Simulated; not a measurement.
# Simulated STM of Ir(100)-(2x1)-Ag surface alloy, part 2 of 4

What would an STM show on Ir(100)-(2x1)-Ag surface alloy at several biases?

Plane-wave DFT, PBE, built-in PAW (the session's first sound run).

So far, work function, upper face (eV): step 2 (relaxing the slab) 5.03.

### 3. Images and spectra

This step: plane-wave DFT, PBE, built-in PAW; Tersoff-Hamann images.

In the Tersoff-Hamann model the current follows the density of the states between the Fermi level and the bias, at the tip's place. That density is a faint tail, so the mesh is dense, empty bands are added and converged tightly, and narrow windows give the spectrum.

Input file input.yaml:

```yaml
crystal:
  lattice:
    - [5.4305800795, 0.0, 0.0]
    - [0.0, 2.7152900398, 0.0]
    - [0.0, 0.0, 23.124]
  atoms:
    - { symbol: Ir, position: [0.25, 0.5, 0.3675834631] }
    - { symbol: Ir, position: [0.75, 0.5, 0.3675834631] }
    - { symbol: Ir, position: [0.0, 0.0, 0.4506140806] }
    - { symbol: Ir, position: [0.5, 0.0, 0.4506140806] }
    - { symbol: Ir, position: [0.2512475968, 0.5, 0.5344422485] }
    - { symbol: Ir, position: [0.7487524032, 0.5, 0.5344422485] }
    - { symbol: Ir, position: [0.0, 0.0, 0.6124797755] }
    - { symbol: Ag, position: [0.5, 0.0, 0.6321197545] }
kpoints:
  mp_grid: { grid: [12, 22, 1] }
hamiltonian:
  xc: pbe
scf:
  occupations: { method: fermi_dirac, width: 0.05 }
  convergence: { dr2_threshold: 1.0e-09 }
  n_extra_bands: 18
efield:
  axis: 3
  dipole_correction: true
  ramp_position: 0.97
  ramp_width: 0.06
output:
  band_densities:
    - { e_range: [-0.2, 0] }
    - { e_range: [-0.7, 0] }
    - { e_range: [-1.5, 0] }
    - { e_range: [0, 0.2] }
    - { e_range: [0, 0.7] }
    - { e_range: [0, 1.5] }
    - { e_range: [-2.0, -1.8] }
    - { e_range: [-1.8, -1.6] }
    - { e_range: [-1.6, -1.4] }
    - { e_range: [-1.4, -1.2] }
    - { e_range: [-1.2, -1.0] }
    - { e_range: [-1.0, -0.8] }
    - { e_range: [-0.8, -0.6] }
    - { e_range: [-0.6, -0.4] }
    - { e_range: [-0.4, -0.2] }
    - { e_range: [0.2, 0.4] }
    - { e_range: [0.4, 0.6] }
    - { e_range: [0.6, 0.8] }
    - { e_range: [0.8, 1.0] }
    - { e_range: [1.0, 1.2] }
    - { e_range: [1.2, 1.4] }
    - { e_range: [1.4, 1.6] }
    - { e_range: [1.6, 1.8] }
    - { e_range: [1.8, 2.0] }
  band_residual_tolerance: 0.0001
  dos: { projected: true, e_range: [-5, 4] }
  write_potential: true
  write_density: true
  volumetric_format: npy
```

Started as:

```bash
> dft run input.yaml --threads 4 --pin off --max-ram 6144MiB --backend cpu --events-out ev --progress --plain --runs-dir out
```

Numbers of over 12 decimals in the logs are rounded to 6 here.

Log:

```text
[...]
Crystal: 8 atoms, lattice volume = 340.977 Å³
Basis set: ecut = 420 eV, 6703 PW (Γ)
Bands: 87, of which v1, the nominal top of the filled ones, is band 69 counted from 1 (68 counted from 0)
Symmetry: 4 space group operations
[...]
k-points: 84 of 264
[...]
SCF iter   1: F=—  HF=-91132.665056 eV  |F-HF|=—  |Δ(HF+E_count)|=         —  Δρ=8.93e-3  dr2=2.56e0  ethr=1.77e-3  p=0.058 e·Å  D=3.07e-2 V/Å  ΔV_dip=-0.71 eV  dr2_dipole=6.08e-1  V_vac-E_F(+/−)=4.59/5.30 eV  ⟨swp⟩=7.8  Hψ=31411  notcnv=0  defer=287
[...]
SCF iter  11: F=-91132.599002 eV  HF=-91132.599002 eV  |F-HF|=2.71e-9  |Δ(HF+E_count)|=   9.66e-9  Δρ=3.44e-7  dr2=4.60e-10  ethr=1.00e-12  p=0.040 e·Å  D=2.10e-2 V/Å  ΔV_dip=-0.49 eV  dr2_dipole=1.51e-12  V_vac-E_F(+/−)=5.04/5.52 eV  ⟨swp⟩=19.6  Hψ=29369  notcnv=0
SCF 1 converged in 11 iterations: F = -91132.599002 eV  dr2 = 4.60e-10
[...]
NSCF: frozen V_eff on 6 k-points
efield: sawtooth ramp at fractional position 0.9700 (kept from the solve that this one continues, or follows in the run), width 0.0600; the density the first Hamiltonian is built on has a dipole p = 0.040 e·Å; the dipole correction subtracts the counter field D = 2.10e-2 V/Å, which shifts the + side's vacuum level by -0.49 eV against the − side's; the planar-averaged density in the ramp window peaks in size at 3.3e-6 e/Å³
[...]
SCF converged after 11 iterations
Free energy (F): -91132.599002 eV
[...]
Internal energy: -91132.512601 eV  (E = F + TS)
E sigma→0 (E₀):  -91132.555801 eV
Entropy (-TS):   -0.086401 eV (-10.800 meV/atom)
Fermi energy:    4.815383 eV
Dipole field:    D = 0.021010 V/Å  (p = 0.039591 e·Å, saw-weighted, corrected)
Work function:   Φ+ = 5.0366 eV   Φ− = 5.5225 eV
[...]
--- Band table (eV; the first three rows and the last of 84) ---
  k-point 0: bands = [... 65 lower, 4.2055, 4.2471, 4.7400, 4.8138, 4.8555, 5.2868, 5.3733, 5.6059, ... 14 higher]
  k-point 1: bands = [... 65 lower, 4.1058, 4.3633, 4.5421, 4.8748, 4.9334, 5.1952, 5.4160, 5.4245, ... 14 higher]
  k-point 2: bands = [... 65 lower, 3.9172, 4.3917, 4.4832, 4.6780, 4.9115, 5.0003, 5.1407, 5.5014, ... 14 higher]
  k-point 83: bands = [... 65 lower, 4.8270, 4.8661, 5.0249, 5.5615, 5.6113, 5.8037, 6.0044, 7.8007, ... 14 higher]
--- Band densities, each state counted as filled ---
  window                                       electrons  max residual (eV)  cut levels
  e_range: [-0.2, 0]                            2.045455             4.2e-6           0
  e_range: [-0.7, 0]                            7.462121             4.2e-6           0
  e_range: [-1.5, 0]                           15.242424             4.2e-6           0
  e_range: [0, 0.2]                             2.257576             4.9e-5           0
  e_range: [0, 0.7]                             5.924242             4.9e-5           0
  e_range: [0, 1.5]                            12.500000             4.9e-5           0
  e_range: [-2, -1.8]                           1.787879             3.0e-6           0
  e_range: [-1.8, -1.6]                         2.007576             3.0e-6           0
  e_range: [-1.6, -1.4]                         1.878788             2.8e-6           0
  e_range: [-1.4, -1.2]                         1.992424             2.9e-6           0
  e_range: [-1.2, -1]                           2.022727             3.1e-6           0
  e_range: [-1, -0.8]                           1.992424             3.0e-6           0
  e_range: [-0.8, -0.6]                         1.818182             3.0e-6           0
  e_range: [-0.6, -0.4]                         2.143939             3.1e-6           0
  e_range: [-0.4, -0.2]                         2.348485             3.0e-6           0
  e_range: [0.2, 0.4]                           1.371212             4.7e-5           0
  e_range: [0.4, 0.6]                           1.371212             4.1e-5           0
  e_range: [0.6, 0.8]                           2.325758             3.3e-5           0
  e_range: [0.8, 1]                             2.500000             3.9e-5           0
  e_range: [1, 1.2]                             1.212121             3.1e-5           0
  e_range: [1.2, 1.4]                           1.030303             4.0e-5           0
  e_range: [1.4, 1.6]                           0.734848             3.5e-5           0
  e_range: [1.6, 1.8]                           0.643939             2.5e-5           0
  e_range: [1.8, 2]                             0.393939             3.4e-5           0
```

Run time: 87 s. Hardware: 4 threads of Intel Xeon Platinum 8259CL at 2.50GHz (Skylake/Cascade Lake), shared host; peak memory 2.7 GiB.

Reading the cycles: dr2 is the Hartree energy of the density residual (eV), the measure of convergence; HF is the Harris–Foulkes estimate of the energy, which meets the free energy F at convergence.

This step gave:

| Property | Result |
| --- | --- |
| energy at zero smearing | -91132.5558 eV |
| work function, upper face | 5.037 eV |
| work function, lower face | 5.522 eV |
| dipole along the normal | 0.03959 e·Å |
| decay constant at -0.2 V | 1.198 Å⁻¹ |
| decay constant at -0.7 V | 1.218 Å⁻¹ |
| decay constant at -1.5 V | 1.243 Å⁻¹ |
| decay constant at +0.2 V | 1.176 Å⁻¹ |
| decay constant at +0.7 V | 1.154 Å⁻¹ |
| decay constant at +1.5 V | 1.097 Å⁻¹ |
| step between the vacuum levels | -0.4858 eV |

Tip height over the top atom over a1 and a2. Constant current at the density 1.904e-05 e/Å^3, sample bias +0.2 V.

Ten even steps from '_' (3.43 Å) to '@' (3.59 Å):
```
::::::::--==++##%%@@@@@@%%##++==--::::::
....::::--==++##%%@@@@@@%%##++==--::::..
......::::==++##%%@@@@@@%%##++==::::....
........::--++**%%@@@@@@%%**++--::......
........::--++**##%%@@%%##**++--::......
______..::--==**##%%%%%%##**==--::..____
______....::==++##%%%%%%##++==::....____
________..::==++####%%####++==::..______
________..::==++**##%%##**++==::..______
________..::--++**##%%##**++--::..______
________..::==++**##%%##**++==::..______
________..::==++####%%####++==::..______
______....::==++##%%%%%%##++==::....____
______..::--==**##%%%%%%##**==--::..____
........::--++**##%%@@%%##**++--::......
........::--++**%%@@@@@@%%**++--::......
......::::==++##%%@@@@@@%%##++==::::....
....::::--==++##%%@@@@@@%%##++==--::::..
::::::::--==++##%%@@@@@@%%##++==--::::::
::::::::--==++##%%@@@@@@%%##++==--::::::
```
Columns: a1 from 0 to 0.95; rows upwards: a2 from 0 to 0.95.

Tip height over the top atom over a1 and a2. Constant current at the density 6.199e-05 e/Å^3, sample bias +0.7 V.

Values in Å, 12 rows by 16 columns, each cell a mean:
```
3.46 3.46 3.46 3.48 3.51 3.54 3.56 3.59 3.59 3.58 3.56 3.53 3.50 3.48 3.46 3.46
3.45 3.45 3.46 3.47 3.50 3.53 3.56 3.58 3.59 3.58 3.55 3.53 3.49 3.47 3.46 3.45
3.44 3.44 3.45 3.46 3.49 3.52 3.55 3.57 3.58 3.57 3.55 3.52 3.48 3.46 3.45 3.44
3.43 3.43 3.44 3.45 3.48 3.51 3.54 3.56 3.57 3.56 3.54 3.51 3.47 3.45 3.44 3.43
3.42 3.42 3.43 3.44 3.47 3.50 3.53 3.55 3.56 3.55 3.53 3.50 3.46 3.44 3.43 3.42
3.42 3.42 3.43 3.44 3.47 3.50 3.53 3.55 3.56 3.55 3.53 3.50 3.46 3.44 3.42 3.42
3.42 3.42 3.43 3.44 3.47 3.50 3.53 3.55 3.56 3.55 3.53 3.50 3.46 3.44 3.43 3.42
3.43 3.43 3.43 3.45 3.48 3.51 3.54 3.56 3.57 3.56 3.53 3.50 3.47 3.45 3.43 3.43
3.43 3.44 3.44 3.46 3.49 3.52 3.55 3.57 3.57 3.56 3.54 3.51 3.48 3.46 3.44 3.44
3.45 3.45 3.46 3.47 3.50 3.53 3.56 3.58 3.58 3.57 3.55 3.52 3.49 3.47 3.45 3.45
3.45 3.46 3.46 3.48 3.50 3.53 3.56 3.58 3.59 3.58 3.56 3.53 3.50 3.47 3.46 3.46
3.46 3.46 3.47 3.48 3.51 3.54 3.57 3.59 3.59 3.58 3.56 3.53 3.50 3.48 3.46 3.46
```
Columns: a1 from 0 to 0.95; rows upwards: a2 from 0 to 0.95.

Tip height over the top atom over a1 and a2. Constant current at the density 1.765e-05 e/Å^3, sample bias -0.2 V.

Values in Å, 12 rows by 16 columns, each cell a mean:
```
3.500 3.496 3.490 3.486 3.493 3.509 3.528 3.543 3.549 3.541 3.525 3.506 3.490 3.487 3.491 3.497
3.496 3.493 3.487 3.483 3.490 3.506 3.525 3.540 3.545 3.538 3.521 3.503 3.487 3.484 3.488 3.494
3.492 3.489 3.482 3.479 3.486 3.501 3.520 3.535 3.540 3.533 3.517 3.498 3.482 3.480 3.484 3.490
3.487 3.484 3.477 3.474 3.480 3.496 3.514 3.529 3.535 3.527 3.511 3.493 3.477 3.474 3.479 3.485
3.484 3.480 3.474 3.470 3.476 3.492 3.510 3.525 3.530 3.523 3.507 3.489 3.473 3.471 3.475 3.481
3.482 3.478 3.472 3.468 3.475 3.490 3.508 3.523 3.528 3.521 3.505 3.487 3.472 3.469 3.473 3.479
3.482 3.479 3.473 3.469 3.476 3.491 3.509 3.524 3.529 3.521 3.506 3.487 3.472 3.470 3.474 3.480
3.486 3.482 3.476 3.473 3.479 3.494 3.512 3.527 3.533 3.525 3.509 3.491 3.475 3.473 3.477 3.483
3.490 3.487 3.480 3.477 3.483 3.499 3.517 3.533 3.538 3.530 3.514 3.496 3.480 3.477 3.481 3.488
3.495 3.491 3.485 3.482 3.489 3.504 3.523 3.538 3.543 3.536 3.520 3.501 3.485 3.482 3.486 3.492
3.499 3.495 3.489 3.485 3.492 3.508 3.527 3.542 3.548 3.540 3.524 3.505 3.489 3.486 3.490 3.496
3.501 3.497 3.491 3.487 3.494 3.510 3.529 3.544 3.550 3.542 3.526 3.507 3.491 3.488 3.492 3.498
```
Columns: a1 from 0 to 0.95; rows upwards: a2 from 0 to 0.95.

Tip height over the top atom over a1 and a2. Constant current at the density 9.806e-05 e/Å^3, sample bias -1.5 V.

Ten even steps from '0' (3.479 Å) to '9' (3.531 Å):
```
55433346899986433345
55432345799975432345
54432235789875322344
44322234688864322234
44321124678764211234
33211123567653211123
33210013466643100123
32100012456542100012
32100002455542000012
22100002455542000012
32100002455542000012
32100012456542100012
33210013466643100123
33211123567653211123
44321124678764211234
44322234688864322234
54432235789875322344
55432345799975432345
55433346899986433345
55433346899986433345
```
Columns: a1 from 0 to 0.95; rows upwards: a2 from 0 to 0.95.

Density over a1 and a2. Constant height 3.5 Å over the top atom, sample bias +0.7 V.

Ten even steps from '_' (5.13 × 1e-5 e/Å³) to '@' (7.78 × 1e-5 e/Å³):
```
....::::--==++##%%@@@@@@%%##++==--::::..
......::::==++**%%@@@@@@%%**++==::::....
......::::--++**%%@@@@@@%%**++--::::....
........::--==**##%%@@%%##**==--::......
____....::--==**##%%%%%%##**==--::....__
______....::==++####%%####++==::....____
________..::--++**######**++--::..______
________..::--++**######**++--::..______
________..::--==**######**==--::..______
________..::--==**######**==--::..______
________..::--==**######**==--::..______
________..::--++**######**++--::..______
________..::--++**######**++--::..______
______....::==++####%%####++==::....____
____....::--==**##%%%%%%##**==--::....__
........::--==**##%%@@%%##**==--::......
......::::--++**%%@@@@@@%%**++--::::....
......::::==++**%%@@@@@@%%**++==::::....
....::::--==++##%%@@@@@@%%##++==--::::..
....::::--==++##%%@@@@@@%%##++==--::::..
```
Columns: a1 from 0 to 0.95; rows upwards: a2 from 0 to 0.95.

The local density of states 4 A over the top atom by energy, zero at the Fermi level; values in e/(Å³ eV):

| energy (eV) | mean over the cell | over Ag (atom 8) | over Ir (atom 7) |
| --- | --- | --- | --- |
| -1.90 | 3.7e-6 | 5.8e-6 | 2.0e-6 |
| -1.70 | 5.5e-6 | 9.1e-6 | 2.1e-6 |
| -1.50 | 6.9e-6 | 1.0e-5 | 3.7e-6 |
| -1.30 | 6.1e-6 | 8.9e-6 | 3.2e-6 |
| -1.10 | 1.3e-5 | 1.6e-5 | 1.1e-5 |
| -0.90 | 1.4e-5 | 1.8e-5 | 1.1e-5 |
| -0.70 | 1.2e-5 | 1.6e-5 | 8.7e-6 |
| -0.50 | 2.4e-5 | 2.0e-5 | 3.0e-5 |
| -0.30 | 4.3e-5 | 3.9e-5 | 5.1e-5 |
| -0.10 | 2.7e-5 | 2.9e-5 | 2.6e-5 |
| 0.10 | 2.9e-5 | 3.5e-5 | 2.7e-5 |
| 0.30 | 1.8e-5 | 2.5e-5 | 1.4e-5 |
| 0.50 | 2.6e-5 | 2.7e-5 | 2.8e-5 |
| 0.70 | 6.5e-5 | 8.7e-5 | 4.9e-5 |
| 0.90 | 2.8e-5 | 3.4e-5 | 2.5e-5 |
| 1.10 | 3.6e-5 | 4.0e-5 | 3.4e-5 |
| 1.30 | 3.1e-5 | 4.1e-5 | 2.4e-5 |
| 1.50 | 6.2e-5 | 8.9e-5 | 4.1e-5 |
| 1.70 | 6.6e-5 | 9.3e-5 | 4.5e-5 |
| 1.90 | 1.0e-4 | 1.4e-4 | 6.8e-5 |

States from 0 to 0.7 eV. The planar mean of the window's density by height over the top atom:

| height over the top atom (Å) | planar mean of the window's density (e/Å³) |
| --- | --- |
| 1.50 | 0.00470 |
| 1.75 | 0.00286 |
| 2.00 | 0.00170 |
| 2.25 | 1.0e-3 |
| 2.50 | 5.8e-4 |
| 2.75 | 3.3e-4 |
| 3.00 | 1.9e-4 |
| 3.25 | 1.1e-4 |
| 3.50 | 6.2e-5 |
| 3.75 | 3.5e-5 |
| 4.00 | 2.0e-5 |
| 4.25 | 1.1e-5 |
| 4.50 | 6.1e-6 |
| 4.75 | 3.4e-6 |
| 5.00 | 1.9e-6 |
| 5.25 | 1.1e-6 |
| 5.50 | 5.9e-7 |
| 5.75 | 3.3e-7 |
| 6.00 | 1.8e-7 |
| 6.25 | 1.0e-7 |
| 6.50 | 5.7e-8 |
| 6.75 | 3.2e-8 |
| 7.00 | 1.8e-8 |

Projected DOS per atom over height of the atomic layer and energy from the Fermi level. Layers: Ir2 Ir2 Ir2 Ir Ag from below.

Ten even steps from '_' (0.14 states/eV) to '@' (3.98 states/eV), each cell a mean:
```
__________
__________
__________
__________
__________
__________
........__
------::__
::::::::__
--::::--__
==::--++__
--..::--__
==..::==__
--::::==__
==..::==..
==....--::
::::::----
------::++
------..%%
::::--::@@
..::::::@@
::::::::##
```
Columns: height of the atomic layer (Å) from 8.5 to 14.6 (not evenly spaced); rows upwards: energy from the Fermi level (eV) from -4.97 to 3.92.

Band density in the ca plane at fractional y = 0.000, with atoms of Ir and Ag within 0.2 Å of it.

Values in units of 1e-2 Å⁻³, 8 rows by 16 columns, each cell a mean:
```
0.1 0.2 0.2 2.9 3.9 0.5 0.4 7.4 5.8 0.9 0.1 0.0 0.0 0.0 0.0 0.0
0.2 0.5 0.3 0.4 0.6 0.2 0.3 1.3 1.3 0.4 0.0 0.0 0.0 0.0 0.0 0.0
0.2 0.6 0.3 0.7 1.1 0.2 0.3 0.2 0.7 0.3 0.1 0.0 0.0 0.0 0.0 0.0
0.1 0.2 0.2 3.8 4.9 0.6 0.1 0.5 2.7 0.5 0.1 0.0 0.0 0.0 0.0 0.0
0.1 0.3 0.2 2.6 3.7 0.5 0.2 0.4 2.1 0.4 0.1 0.0 0.0 0.0 0.0 0.0
0.2 0.6 0.3 0.4 0.6 0.2 0.3 0.2 0.5 0.3 0.0 0.0 0.0 0.0 0.0 0.0
0.2 0.4 0.2 0.7 1.1 0.2 0.2 2.6 2.3 0.5 0.1 0.0 0.0 0.0 0.0 0.0
0.1 0.2 0.2 4.3 5.5 0.7 0.6 9.7 7.6 1.1 0.1 0.0 0.0 0.0 0.0 0.0
```
Columns run along c (16.0 Å, from fractional 0.28 to 0.97 of the cell), rows up along a (5.4 Å). Atoms in or near the plane, at fractional coordinates: Ir at (0.45, 0.00), Ir at (0.45, 0.50), Ir at (0.61, 0.00), Ag at (0.63, 0.50).

Band density in the ca plane at fractional y = 0.000, with atoms of Ir and Ag within 0.2 Å of it.

Ten steps, logarithmic in the rise over the least value, from '0' (0.00 Å⁻³) to '9' (0.56 Å⁻³), each cell a mean:
```
01122212577777411147998875321000000000000000
01223322356764212124688654310000000000000000
11233332224431123212455443210000000000000000
11234332123321112221233332110000000000000000
11233332235643212221113322110000000000000000
01222222356765311111135533210000000000000000
01122212578787410110246643210000000000000000
01122212477776411110146643210000000000000000
01233322246754212211124432210000000000000000
11233332124432112221122222110000000000000000
11234332123321123211344332210000000000000000
01233322235543122213577543210000000000000000
01122222467775311136798765310000000000000000
01111112578887410158998985321000000000000000
```
Columns run along c (16.0 Å, from fractional 0.28 to 0.97 of the cell), rows up along a (5.4 Å). Atoms in or near the plane, at fractional coordinates: Ir at (0.45, 0.00), Ir at (0.45, 0.50), Ir at (0.61, 0.00), Ag at (0.63, 0.50).

Band density in the ca plane at fractional y = 0.000, with atoms of Ir and Ag within 0.2 Å of it.

Ten steps, logarithmic in the rise over the least value, from '0' (0.00 × 1e-1 Å⁻³) to '9' (9.61 × 1e-1 Å⁻³), each cell a mean:
```
01222222577777421158998875310000000000000000
01233333356764222224798654210000000000000000
12334433224432123322466543210000000000000000
12344432123432123332233332210000000000000000
11234432235653223332123433210000000000000000
01223322467876422221146653210000000000000000
01122222588887521111257754210000000000000000
01222222577877421111257754210000000000000000
01233332346764323321135543210000000000000000
12334432224542223332223332210000000000000000
12344432123331123322344433210000000000000000
11234433235653223223687543210000000000000000
01223332467775321136898764310000000000000000
01122222588787520258999975310000000000000000
```
Columns run along c (16.0 Å, from fractional 0.28 to 0.97 of the cell), rows up along a (5.4 Å). Atoms in or near the plane, at fractional coordinates: Ir at (0.45, 0.00), Ir at (0.45, 0.50), Ir at (0.61, 0.00), Ag at (0.63, 0.50).

By hand: a state at energy E under a flat barrier decays with κ = 0.512 √(barrier in eV) Å⁻¹. For the window at +0.2 V the mean barrier is 5.04 − (+0.10) = 4.94 eV, so κ = 1.14 Å⁻¹ for states at the zone centre; the fit gives 1.18 Å⁻¹. It is larger, as for states with momentum along the surface, which decay faster.

Over the biases and setpoints the corrugation runs from 0.053 to 0.26 Å.

[end of part 2 of 4]

[Logs are printed without paths, hosts, clocks, repeated set-up lines and the standing remarks that a program may print on its own settings, such as how far it seeks lower states.]

[Hosts, paths, dates, database ids (printed as entryN), source tags and the programs' standing remarks are cut or masked in the printed files.]
